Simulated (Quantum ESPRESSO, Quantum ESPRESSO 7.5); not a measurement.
# 2H-WSe2 on blue phosphorene, AA stacking: a series in the field along the normal

Wanted: a table for 2H-WSe2 on blue phosphorene, AA stacking against the field along the normal, and what can be fitted to it.

Main program and level: Quantum ESPRESSO 7.5; plane-wave DFT, PBE, GBRV ultrasoft pseudopotentials (geometry by pw.x at PBE-D3(BJ), GBRV ultrasoft).

### Step 1. The starting structure

The cell holds 5 atoms: 2 P, 2 Se and 1 W. Its edges and angles: a = 3.300 Å, b = 3.300 Å, c = 25.180 Å, α = 90.0°, β = 90.0°, γ = 120.0°. It derives from P. Vacuum lies along c.

Set-up: Cell and atoms are relaxed without a field with a D3(BJ) correction and then held. Sawtooth field with dipole correction, 17 Å of vacuum in the starting cell, Fermi-Dirac smearing of 0.002 Ry; bands along a path at each field.

Members -0.05, 0.1, -0.1, 0.2, -0.2, 0.3 and -0.3 took the same steps and show in the table alone.

### Step 2. Relaxing cell and ions of the reference

What the set-up leaves free in this member is relaxed.

Contents of ref.relax.in:

```
&control
  prefix = 'ref.relax'
  outdir = './out'
  pseudo_dir = './pseudo'
  nstep = 80
  forc_conv_thr = 0.0004
  calculation = 'vc-relax'
  etot_conv_thr = 1e-06
/
&system
  ibrav = 0
  nat = 5
  ntyp = 3
  ecutwfc = 50
  ecutrho = 250
  vdw_corr = 'grimme-d3'
  dftd3_version = 4
  occupations = 'smearing'
  smearing = 'fd'
  degauss = 0.004
/
&electrons
  conv_thr = 1e-09
  mixing_beta = 0.4
  electron_maxstep = 120
  mixing_mode = 'plain'
/
&ions
/
&cell
  cell_dofree = '2Dxy'
  press_conv_thr = 0.3
/
ATOMIC_SPECIES
  P   30.9738  p_pbe_v1.5.uspp.F.UPF
  Se  78.9710  se_pbe_v1.uspp.F.UPF
  W   183.8400  w_pbe_v1.2.uspp.F.UPF
CELL_PARAMETERS angstrom
  3.30000000000000 0.00000000000000 0.00000000000000
  -1.65000000000000 2.85788383248865 0.00000000000000
  0.00000000000000 0.00000000000000 25.18034793390490
ATOMIC_POSITIONS crystal
  P   0.666666666700 0.333333333300 0.337564835177
  P   0.333333333300 0.666666666700 0.386809587602
  Se  0.333333333300 0.666666666700 0.513892819669
  W   0.000000000000 0.000000000000 0.588163992246
  Se  0.333333333300 0.666666666700 0.662435164823
K_POINTS automatic
  12 12 1 0 0 0
```

On the command line:

```sh
OMP_NUM_THREADS=1 mpirun -n 4 pw.x -nk 4 -in ref.relax.in > ref.relax.out
```

The log of the run:

```text
Program PWSCF v.7.5 starts
[citation notice left out]

     Parallel version (MPI & OpenMP), running on       4 processor cores
     Number of MPI processes:                 4
     Threads/MPI process:                     1

     MPI processes distributed on     1 nodes
[...]
Current dimensions of program PWSCF are:
     Max number of different atomic species (ntypx) = 10
     Max number of k-points (npk) =  40000
     Max angular momentum in pseudopotentials (lmaxx) =  4
     Message from routine setup:
     using ibrav=0 with symmetry is DISCOURAGED, use correct ibrav instead

     K-points division:     npool     =       4
     Subspace diagonalization in iterative solution of the eigenvalue problem:
     a serial algorithm will be used

     G-vector sticks info
     --------------------
     sticks:   dense  smooth     PW     G-vecs:    dense   smooth      PW
     Sum         673     535    163               107159    76325   12651

     Using Slab Decomposition

     bravais-lattice index     =            0
     lattice parameter (alat)  =       6.2361  a.u.
     unit-cell volume          =    1602.5694 (a.u.)^3
     number of atoms/cell      =            5
     number of atomic types    =            3
     number of electrons       =        36.00
     number of Kohn-Sham states=           22
     kinetic-energy cutoff     =      50.0000  Ry
     charge density cutoff     =     250.0000  Ry
     scf convergence threshold =      1.0E-09
     mixing beta               =       0.4000
     number of iterations used =            8  plain     mixing
     energy convergence thresh.=      1.0E-06
     force convergence thresh. =      4.0E-04
     press convergence thresh. =      3.0E-01
     Exchange-correlation= SLA  PW   PBE  PBE
                           (   1   4   3   4   0   0   0)
     nstep                     =           80

     celldm(1)=   6.236096  celldm(2)=   0.000000  celldm(3)=   0.000000
     celldm(4)=   0.000000  celldm(5)=   0.000000  celldm(6)=   0.000000

     crystal axes: (cart. coord. in units of alat)
               a(1) = (   1.000000   0.000000   0.000000 )
               a(2) = (  -0.500000   0.866025   0.000000 )
               a(3) = (   0.000000   0.000000   7.630408 )

     reciprocal axes: (cart. coord. in units 2 pi/alat)
               b(1) = (  1.000000  0.577350 -0.000000 )
               b(2) = (  0.000000  1.154701  0.000000 )
               b(3) = (  0.000000 -0.000000  0.131055 )

     PseudoPot. # 1 for P  read from file:
     ./pseudo/p_pbe_v1.5.uspp.F.UPF
     Pseudo is Ultrasoft + core correction, Zval =  5.0
     Generated by new atomic code, or converted to UPF format
     Using radial grid of  903 points,  6 beta functions with:
                l(1) =   0
                l(2) =   0
                l(3) =   1
                l(4) =   1
                l(5) =   2
                l(6) =   2
     Q(r) pseudized with  8 coefficients,  rinner =    1.300   1.300   1.300
                                                       1.300   1.300

     PseudoPot. # 2 for Se read from file:
     ./pseudo/se_pbe_v1.uspp.F.UPF
     Pseudo is Ultrasoft + core correction, Zval =  6.0
     Generated by new atomic code, or converted to UPF format
     Using radial grid of  877 points,  6 beta functions with:
                l(1) =   0
                l(2) =   0
                l(3) =   1
                l(4) =   1
                l(5) =   2
                l(6) =   2
     Q(r) pseudized with  8 coefficients,  rinner =    1.300   1.300   1.300
                                                       1.300   1.300

     PseudoPot. # 3 for W  read from file:
     ./pseudo/w_pbe_v1.2.uspp.F.UPF
     Pseudo is Ultrasoft + core correction, Zval = 14.0
     Generated by new atomic code, or converted to UPF format
     Using radial grid of  923 points,  8 beta functions with:
                l(1) =   0
                l(2) =   0
                l(3) =   0
                l(4) =   1
                l(5) =   1
                l(6) =   2
                l(7) =   2
                l(8) =   3
     Q(r) pseudized with  6 coefficients,  rinner =    1.350   1.350   1.350
                                                       1.350   1.350   1.350
                                                       1.350

     atomic species   valence    mass     pseudopotential
     P                 5.00    30.97380     P ( 1.00)
     Se                6.00    78.97100     Se( 1.00)
     W                14.00   183.84000     W ( 1.00)

      6 Sym. Ops. (no inversion) found

   Cartesian axes

     site n.     atom                  positions (alat units)
         1        P      tau(   1) = (   0.5000000   0.2886751   2.5757576  )
         2        P      tau(   2) = (  -0.0000000   0.5773503   2.9515152  )
         3        Se     tau(   3) = (  -0.0000000   0.5773503   3.9212121  )
         4        W      tau(   4) = (   0.0000000   0.0000000   4.4879315  )
         5        Se     tau(   5) = (  -0.0000000   0.5773503   5.0546509  )

     --------------------------------------------
     DFT-D3 Dispersion Correction (3-body terms):
     --------------------------------------------
       Reference C6 values for interpolation:

         atom   Coordination number   C6
         P          0.000           383.38
         P          0.995           361.25
         P          2.010           351.11
         P          2.986           303.38
         Se         0.000           427.35
         Se         0.990           427.57
         Se         1.981           421.05
         W          0.000          1628.72
         W          1.929          1086.81
         W         10.915           796.19

       Values used:

         atom   Coordination number  R0_AB[au]  C6      C8
         P          3.901            3.309    303.38  16807.06
         P          4.126            3.309    303.38  16807.02
         Se         3.994            3.332    421.05  29958.36
         W          8.562            3.766    796.19 128250.55
         Se         3.759            3.332    421.05  29958.36

         Molecular C6 ( Ry / a.u.^6 ) =     10826.86

     number of k points=    19  Fermi-Dirac smearing, width (Ry)=  0.0040
                       cart. coord. in units 2pi/alat
        k(    1) = (   0.0000000   0.0000000   0.0000000), wk =   0.0138889
        k(    2) = (   0.0000000   0.0962250   0.0000000), wk =   0.0833333
        k(    3) = (   0.0000000   0.1924501   0.0000000), wk =   0.0833333
        k(    4) = (   0.0000000   0.2886751   0.0000000), wk =   0.0833333
[...]
-0.00012596   0.00000000   0.00000000          -18.53        0.00        0.00
  -0.00000000  -0.00012596   0.00000000           -0.00      -18.53        0.00
   0.00000000   0.00000000  -0.00026301            0.00        0.00      -38.69

     Energy error            =      2.1E-02 Ry
     Gradient error          =      8.1E-02 Ry/Bohr
     Cell gradient error     =      1.9E+01 kbar

     number of scf cycles    =   2
     number of bfgs steps    =   1

     enthalpy           old  =    -277.5706579467 Ry
     enthalpy           new  =    -277.5918447725 Ry

     CASE: enthalpy          _new < enthalpy          _old

     new trust radius        =       0.1174867817 bohr
     new conv_thr            =       0.0000000010 Ry

     new unit-cell volume =   1572.93089 a.u.^3 (   233.08431 Ang^3 )
     density =      2.87625 g/cm^3

CELL_PARAMETERS (angstrom)
   3.269341901   0.000000000   0.000000000
  -1.634670951   2.831333140   0.000000000
   0.000000000   0.000000000  25.180347934

ATOMIC_POSITIONS (crystal)
P                0.6666666667        0.3333333333        0.3374149881
P                0.3333333333        0.6666666667        0.3863630718
Se               0.3333333333        0.6666666667        0.5186064446
W                0.0000000000        0.0000000000        0.5883662438
Se               0.3333333333        0.6666666667        0.6581156512

[...]
NEW-OLD atomic charge density approx. for the potential
     New effective cutoffs (rho, wfc):  254.48   50.94

     negative rho (up, down):  6.679E-02 0.000E+00

     total cpu time spent up to now is      114.3 secs

     per-process dynamical memory:   126.1 Mb

     Self-consistent Calculation

     iteration #  1     ecut=    50.00 Ry     beta= 0.40
     Davidson diagonalization with overlap
     ethr =  1.00E-06,  avg # of iterations = 10.5

     negative rho (up, down):  6.678E-02 0.000E+00

     total cpu time spent up to now is      120.7 secs

     total energy              =    -277.60581814 Ry
     estimated scf accuracy    <       0.00281979 Ry

[...]
iteration # 11     ecut=    50.00 Ry     beta= 0.40
[...]
negative rho (up, down):  6.674E-02 0.000E+00

[...]
End of self-consistent calculation

[...]
the Fermi energy is     1.4852 ev

!    total energy              =    -277.60686951 Ry
     estimated scf accuracy    <          3.6E-10 Ry
     smearing contrib. (-TS)   =      -0.00000604 Ry
     internal energy E=F+TS    =    -277.60686346 Ry

     The total energy is F=E-TS. E is the sum of the following terms:
     one-electron contribution =   -1589.11195905 Ry
     hartree contribution      =     798.72663234 Ry
     xc contribution           =    -112.44670507 Ry
     ewald contribution        =     625.34429715 Ry
     DFT-D3 Dispersion         =      -0.11912883 Ry

     convergence has been achieved in  11 iterations

     negative rho (up, down):  6.674E-02 0.000E+00

     Forces acting on atoms (cartesian axes, Ry/au):

     atom    1 type  1   force =    -0.00000000    0.00000000   -0.00730958
     atom    2 type  1   force =     0.00000000   -0.00000000   -0.00152478
     atom    3 type  2   force =    -0.00000000    0.00000000    0.04648057
     atom    4 type  3   force =    -0.00000000    0.00000000    0.00230028
     atom    5 type  2   force =    -0.00000000    0.00000000   -0.03994649

     Total force =     0.061784     Total SCF correction =     0.000067

     Computing stress (Cartesian axis) and pressure

     negative rho (up, down):  6.674E-02 0.000E+00
          total   stress  (Ry/bohr**3)                   (kbar)     P=      -10.87
  -0.00005057  -0.00000000  -0.00000000           -7.44       -0.00       -0.00
  -0.00000000  -0.00005057   0.00000000           -0.00       -7.44        0.00
   0.00000000   0.00000000  -0.00012058            0.00        0.00      -17.74

     Energy error            =      1.5E-02 Ry
     Gradient error          =      4.6E-02 Ry/Bohr
     Cell gradient error     =      7.4E+00 kbar

     number of scf cycles    =   3
     number of bfgs steps    =   2

     enthalpy           old  =    -277.5918447725 Ry
     enthalpy           new  =    -277.6068695071 Ry

     CASE: enthalpy          _new < enthalpy          _old

     new trust radius        =       0.1483800971 bohr
     new conv_thr            =       0.0000000010 Ry

     new unit-cell volume =   1558.47586 a.u.^3 (   230.94230 Ang^3 )
     density =      2.90293 g/cm^3

CELL_PARAMETERS (angstrom)
   3.254284818   0.000000000   0.000000000
  -1.627142409   2.818293324   0.000000000
   0.000000000   0.000000000  25.180347934

ATOMIC_POSITIONS (crystal)
P                0.6666666667        0.3333333333        0.3370166278
P                0.3333333333        0.6666666667        0.3862245920
Se               0.3333333333        0.6666666667        0.5217247242
W                0.0000000000        0.0000000000        0.5885115519
Se               0.3333333333        0.6666666667        0.6553889036

[...]
NEW-OLD atomic charge density approx. for the potential
     New effective cutoffs (rho, wfc):  256.82   51.41

     negative rho (up, down):  6.672E-02 0.000E+00

     total cpu time spent up to now is      159.4 secs

     per-process dynamical memory:   126.1 Mb

[...]
!    total energy              =    -277.61225876 Ry
[...]
Total force =     0.012786     Total SCF correction =     0.000145
[...]
number of bfgs steps    =   3
[...]
new trust radius        =       0.0227254646 bohr
[...]
!    total energy              =    -277.61261107 Ry
[...]
Total force =     0.006783     Total SCF correction =     0.000051
[...]
number of bfgs steps    =   4
[...]
new trust radius        =       0.0080933056 bohr
[...]
!    total energy              =    -277.61273740 Ry
[...]
Total force =     0.007123     Total SCF correction =     0.000008
[...]
number of bfgs steps    =   5
[...]
WARNING: bfgs curvature condition failed, Theta= 0.998
     new trust radius        =       0.0089026362 bohr
[...]
!    total energy              =    -277.61287634 Ry
[...]
Total force =     0.006860     Total SCF correction =     0.000007
[...]
number of bfgs steps    =   6
[...]
new trust radius        =       0.0133539543 bohr
[...]
!    total energy              =    -277.61368275 Ry
[...]
Total force =     0.005291     Total SCF correction =     0.000025
[...]
number of bfgs steps    =  12
[...]
new trust radius        =       0.0484268743 bohr
[...]
!    total energy              =    -277.61395547 Ry
[...]
Total force =     0.005080     Total SCF correction =     0.000007
[...]
number of bfgs steps    =  13
[...]
new trust radius        =       0.0726403115 bohr
[...]
Self-consistent Calculation

     iteration #  1     ecut=    50.00 Ry     beta= 0.40
     Davidson diagonalization with overlap
     ethr =  1.00E-06,  avg # of iterations = 11.4

     negative rho (up, down):  6.607E-02 0.000E+00

     total cpu time spent up to now is      616.8 secs

     total energy              =    -277.61411894 Ry
     estimated scf accuracy    <       0.00053564 Ry

[...]
iteration #  9     ecut=    50.00 Ry     beta= 0.40
[...]
negative rho (up, down):  6.612E-02 0.000E+00

[...]
total energy              =
[key lines of the parts left out:]
total energy              =    -277.61428929 Ry
the Fermi energy is     1.3842 ev
convergence has been achieved in  12 iterations
```

It took 15 min on 4 MPI ranks of Arm Neoverse V1, shared host; peak memory 1.2 GiB.

The steps of the relaxation:

| step | energy less that of the first step (eV) | largest force (eV/Å) | volume (Å³) |
| --- | --- | --- | --- |
| 1 | 0.0000 | 2.7461 | 237.48 |
| 2 | -0.2883 | 2.0795 | 235.24 |
| 3 | -0.4927 | 1.1951 | 233.08 |
| 4 | -0.5660 | 0.2525 | 230.94 |
| 5 | -0.5708 | 0.1056 | 231.70 |
| 6 | -0.5725 | 0.1226 | 232.17 |
| 7 | -0.5744 | 0.1140 | 232.70 |
| 8 | -0.5768 | 0.1050 | 233.46 |
| 9 | -0.5790 | 0.0894 | 234.45 |
| 10 | -0.5802 | 0.0769 | 235.22 |
| 11 | -0.5813 | 0.0908 | 235.59 |
| 12 | -0.5829 | 0.0977 | 235.76 |
| 13 | -0.5854 | 0.0996 | 235.81 |
| 14 | -0.5891 | 0.0927 | 235.65 |
| 15 | -0.5936 | 0.0719 | 235.14 |
| 16 | -0.5974 | 0.0283 | 234.06 |
| 17 | -0.5977 | 0.0103 | 233.60 |
| 18 | -0.5977 | 0.0050 | 233.51 |
| 19 | -0.5977 | 0.0009 | 233.45 |
| 20 | -0.5968 | 0.0009 | 233.45 |

| cell as run | before | after | change |
| --- | --- | --- | --- |
| a (Å) | 3.300 | 3.272 | -0.9 % |
| b (Å) | 3.300 | 3.272 | -0.9 % |

The atoms that moved most (Å, along periodic axes as changes of fractional coordinates times the final cell, across vacuum about the mean position):

| atom | dx | dy | dz | length |
| --- | --- | --- | --- | --- |
| Se3 | 0.000 | 0.000 | 0.325 | 0.325 |
| P1 | 0.000 | 0.000 | -0.220 | 0.220 |
| P2 | 0.000 | 0.000 | -0.219 | 0.219 |
| W4 | 0.000 | 0.000 | 0.146 | 0.146 |
| Se5 | 0.000 | 0.000 | -0.033 | 0.033 |

 The last row is no step: it is a fresh SCF in the final cell with a new plane-wave basis, +1 meV from the row before.

This step gave:

| Item | Value |
| --- | --- |
| free energy | -3777.1380 eV |
| Fermi energy | 1.464 eV |

(Continued in part 2 of 4.)

[Logs are printed without paths, hosts, clocks, repeated set-up lines and the standing remarks that a program may print on its own settings, such as how far it seeks lower states.]

[Hosts, paths, dates, database ids (printed as entryN), source tags and the programs' standing remarks are cut or masked in the printed files.]

[Maps of the electrostatic potential energy from the unnamed code leave out the sawtooth potential of an applied field or a dipole correction, so their vacuum need not be flat; planar profiles and work functions include it.]
